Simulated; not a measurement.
# Band extrema and thermoelectric coefficients of Si (2H polytype, cell built by hand)

Aim: where do the bands of Si (2H polytype, cell built by hand) have their extrema, how heavy are electrons and holes, and what Seebeck coefficient follows?

Main program and level: unnamed code; DFT r2SCAN, scalar-relativistic, plane waves, PAW; PAW set soft_1.

This is not the structure that Si takes at ambient pressure and room temperature (diamond type); it is a model or a phase of other conditions.

## Step 1: The starting structure

Symmetry: P6_3/mmc, No. 194, hexagonal system. The conventional cell has a = 3.840 Å, b = 3.840 Å, c = 6.271 Å, α = 90.00°, β = 90.00°, γ = 120.00°. Si has 4 Si at 2.35 Å nearest.

Coordinates:

```cif
data_structure
_symmetry_space_group_name_H-M 'P6_3/mmc'
_symmetry_Int_Tables_number 194
_cell_length_a 3.8400
_cell_length_b 3.8400
_cell_length_c 6.2707
_cell_angle_alpha 90.000
_cell_angle_beta 90.000
_cell_angle_gamma 120.000
_cell_volume 80.08
loop_
_atom_site_label
_atom_site_type_symbol
_atom_site_symmetry_multiplicity
_atom_site_Wyckoff_symbol
_atom_site_fract_x
_atom_site_fract_y
_atom_site_fract_z
_atom_site_occupancy
Si1 Si 4 f 0.33333 0.66667 0.56250 1
```

## Step 2: A first look on a coarse mesh

A coarse mesh with broad smearing shows cheaply whether there is a gap and how far the cell is from rest. The later settings follow from it.

File input.yaml:

```yaml
crystal:
  lattice:
    - [3.84, 0.0, 0.0]
    - [-1.92, 3.325538, 0.0]
    - [0.0, 0.0, 6.270694]
  atoms:
    - { symbol: Si, position: [0.333333, 0.666667, 0.5625] }
    - { symbol: Si, position: [0.666667, 0.333333, 0.0625] }
    - { symbol: Si, position: [0.333333, 0.666667, 0.9375] }
    - { symbol: Si, position: [0.666667, 0.333333, 0.4375] }
kpoints:
  mp_grid: { grid: [6, 6, 4] }
hamiltonian:
  xc: r2scan
  pseudopotentials: { kind: paw, paw: { folder: soft_1 } }
scf:
  occupations: { method: gaussian, width: 0.1 }
output:
  forces: true
  stress: true
  eigenvalues: true
```

Run with:

```
$ dft run input.yaml --threads 4 --pin off --max-ram 9216MiB --backend cpu --events-out ev --progress --plain --runs-dir out
```

Numbers of over 12 decimals in the logs are rounded to 6 here.

What it wrote:

```text
Warning: the atoms were moved onto the symmetric positions of the space group found under crystal.symmetry.tolerance 1.0e-5 (fractional; no operation is sought that the atoms, as they stand in a round, miss by more than twice it, and no atom is moved by as much as it), and the run uses the moved positions. Before a round's move an operation carried an atom to 3.84e-6 Å from where it should land, the largest such dist [...]
Engine: dft, x86_64-unknown-linux-gnu
Pseudopotentials: kind: paw
Pseudopotential: Si, paw, valence charge 4, recommended cutoff 500 eV (meta_gga), soft_1/Si.paw
Functional definition: r2SCAN
  parameter k0 = 0.174
  parameter k1 = 0.065
  parameter a1 = 4.9479
  exchange = r2scan_x(k0 = k0, k1 = k1, a1 = a1)
  correlation = r2scan_c
Crystal: 4 atoms, lattice volume = 80.077 Å³
Basis set: ecut = 500 eV, 1985 PW (Γ), exchange–correlation on 120×120×192 points (64 copies of the dense FFT grid, shifted against one another)
Bands: 12, of which v1, the nominal top of the filled ones, is band 8 counted from 1 (7 counted from 0)
Symmetry: 24 space group operations
Space group: P63/mmc (ITA 194), of the structure as read, at distance tolerance 4.3e-5 Å
k-points: 21 of 144
Non-local potential: Si, projectors of the file, l = 0: 2, l = 1: 2, l = 2: 1
PAW form: soft (Blöchl's): semilocal exchange-correlation on the pseudo side does not see the compensation charge
PAW frozen core: Si, regenerated for the run's functional (the file was generated under x = pbe(κ = 0.804, μ = 0.219515), c = pbe(β = 0.066725))
PAW one-centre angular grid: Si, 302 points (default); XC on 160 Gauss nodes
Initial density: superposition of atomic densities (chi_scale 0.1, normalization cell)
Initial wavefunctions: pseudopotential atomic-orbital guess
Functional: x = r2scan, c = r2scan; τ floored in thin density (d = 2e-4 eV/Å³)
SCF iter   1: F=—  HF=-2556.148585 eV  |F-HF|=—  |Δ(HF+E_count)|=         —  Δρ=4.62e-2  dr2=1.50e0  dr2_τ=2.71e-2  ethr=3.10e-3  ⟨swp⟩=6.7  Hψ=1946  notcnv=0
preconditioner: auto → none  [insulator: Δε(μ)=0.723 eV  Ē_g=8.546 eV  σ=0.100 eV  W_gap=1.00  n_scr=10 (ndim 8)  ℏωp=16.6 eV  f_vac=0.000  D(μ)=0.00/eV (n_scr^D=0)  ε∞_Penn≈4.8]
SCF iter   2: F=—  HF=-2556.145240 eV  |F-HF|=—  |Δ(HF+E_count)|=   3.34e-3  Δρ=2.23e-2  dr2=3.06e-1  dr2_τ=8.57e-4  ethr=3.10e-3  ⟨swp⟩=3.0  Hψ=666  notcnv=0
SCF iter   3: F=—  HF=-2556.183328 eV  |F-HF|=—  |Δ(HF+E_count)|=   3.81e-2  Δρ=1.53e-3  dr2=1.16e-3  dr2_τ=9.01e-6  ethr=1.91e-3  ⟨swp⟩=2.0  Hψ=336  notcnv=0
SCF iter   4: F=—  HF=-2556.184049 eV  |F-HF|=—  |Δ(HF+E_count)|=   7.21e-4  Δρ=1.76e-4  dr2=1.68e-5  dr2_τ=2.21e-7  ethr=7.26e-6  ⟨swp⟩=2.3  Hψ=416  notcnv=0
SCF iter   5: F=—  HF=-2556.184058 eV  |F-HF|=—  |Δ(HF+E_count)|=   8.92e-6  Δρ=2.39e-5  dr2=6.84e-7  dr2_τ=7.16e-9  ethr=1.05e-7  ⟨swp⟩=2.0  Hψ=420  notcnv=0
SCF iter   6: F=-2556.184057 eV  HF=-2556.184057 eV  |F-HF|=8.06e-9  |Δ(HF+E_count)|=   2.07e-7  Δρ=4.48e-6  dr2=2.29e-8  dr2_τ=1.65e-10  ethr=6.25e-10  ⟨swp⟩=7.1  Hψ=1495  notcnv=0
SCF 1 converged in 6 iterations: F = -2556.184057 eV  dr2 = 2.29e-8
  greatest PAW one-centre occupation: 0.628 electrons in one spin orbital (limit 2), on the Si atom at site 3 (counted from 0), in its partial waves of l = 0
SCF converged after 6 iterations
Free energy (F): -2556.184057 eV
Harris-Foulkes:  -2556.184057 eV  (|F-HF|=8.06e-9)
Internal energy: -2556.184056 eV  (E = F + TS)
E sigma→0 (E₀):  -2556.184057 eV
Entropy (-TS):   -0.000001 eV (-0.000 meV/atom)
Fermi energy:    6.674342 eV
--- Per-component energies (eV) ---
  E_band       = 13.650166
  E_kinetic    = 163.205077
  E_local      = -97.374996  (includes V_loc(G=0)·N_el)
  E_nonlocal   = 88.599138
  E_hartree    = 30.507422
  E_xc         = -210.814498
  E_vxc        = -203.165999  (∫ρ·V_xc dr)
  E_paw        = -2073.597759  (= ΣΔE_a)
  E_vpaw       = -6.496696  (= ΣTr[D̂ρ^β])
  E_aug_tail   = 0.000057  (compensation charges beyond the density's cutoff)
  E_vtau       = 7.870040  (kinetic-family band-sum trace: ∫τ·v_τ [+ j·A + Jᵃ·Aᵃ] dr)
  E_ewald      = -456.402765
  E_core_change = -0.305732  (= ΣΔE_core)
  E_smearing   = -0.000001  (= −TS)
  E_closure    = 0.000000  (closes the sum)
  Σ components = -2556.184057   (vs F -2556.184057, Δ=0.00e0)
--- Forces (eV/Å), atoms counted from 1 ---
  atom   1  Si    -0.00000000     0.00000000    -0.05267659
  atom   2  Si     0.00000000    -0.00000000    -0.05267659
  atom   3  Si     0.00000000     0.00000000     0.05267659
  atom   4  Si    -0.00000000    -0.00000000     0.05267659
  max |Σ_I F_I| component: 2.31e-17 eV/Å
--- Stress (GPa, compression-positive) ---
       -0.066281       0.000000       0.000000
       -0.000000      -0.066281       0.000000
        0.000000       0.000000       2.461221
  P = ⅓ Tr σ = 0.7762 GPa (7.762 kbar)
--- Band table (eV; the first three rows and the last of 21) ---
  k-point 0: bands = [... 4 lower, 4.7232, 6.1035, 6.4062, 6.4062, 7.6454, 8.5057, 8.5057, 9.1759]
  k-point 1: bands = [... 4 lower, 4.8940, 4.8940, 6.0251, 6.0251, 7.8589, 8.8479, 8.8479, 9.2221]
  k-point 2: bands = [... 4 lower, 5.3745, 5.3745, 5.3745, 5.3745, 8.4616, 8.4616, 9.5668, 9.5668]
  k-point 20: bands = [... 4 lower, 1.7080, 1.7080, 4.3415, 4.3415, 8.3195, 8.3195, 10.3844, 10.3844]
```

The job ended after 2.5 s (4 threads of Intel Xeon at 2.50GHz (Skylake/Cascade Lake), shared host; peak memory 0.52 GiB).

Reading the cycles: dr2 is the Hartree energy of the density residual (eV), the measure of convergence; HF is the Harris–Foulkes estimate of the energy, which meets the free energy F at convergence.

This step gave:

| Quantity | Value |
| --- | --- |
| free energy | -2556.1841 eV |
| pressure | 0.7762 GPa |
| energy per atom | -639.0460 eV |
| volume per atom | 20.02 Å³/atom |
| VBM k | 0, 0, 0 |
| CBM k | 0, -0.5, 0 |
| gap on the ground-state mesh | 0.5433 eV |
| direct gap on the ground-state mesh | 1.239 eV |

Force by atom:

```csv
atom,x (eV/Å),y (eV/Å),z (eV/Å),size
Si1,0.0000,0.0000,-0.0527,0.0527
Si2,0.0000,0.0000,-0.0527,0.0527
Si3,0.0000,0.0000,0.0527,0.0527
Si4,0.0000,0.0000,0.0527,0.0527
```

The cell starts near rest (0.8 GPa), and the mesh shows a gap of 0.54 eV.

(Part 1 of 4 ends here.)

[Launcher and loader lines and one remark on files are left out of these logs.]

[Logs are printed without paths, hosts, clocks, repeated set-up lines and the standing remarks that a program may print on its own settings, such as how far it seeks lower states.]

[Hosts, paths, dates, database ids (printed as entryN), source tags and the programs' standing remarks are cut or masked in the printed files.]
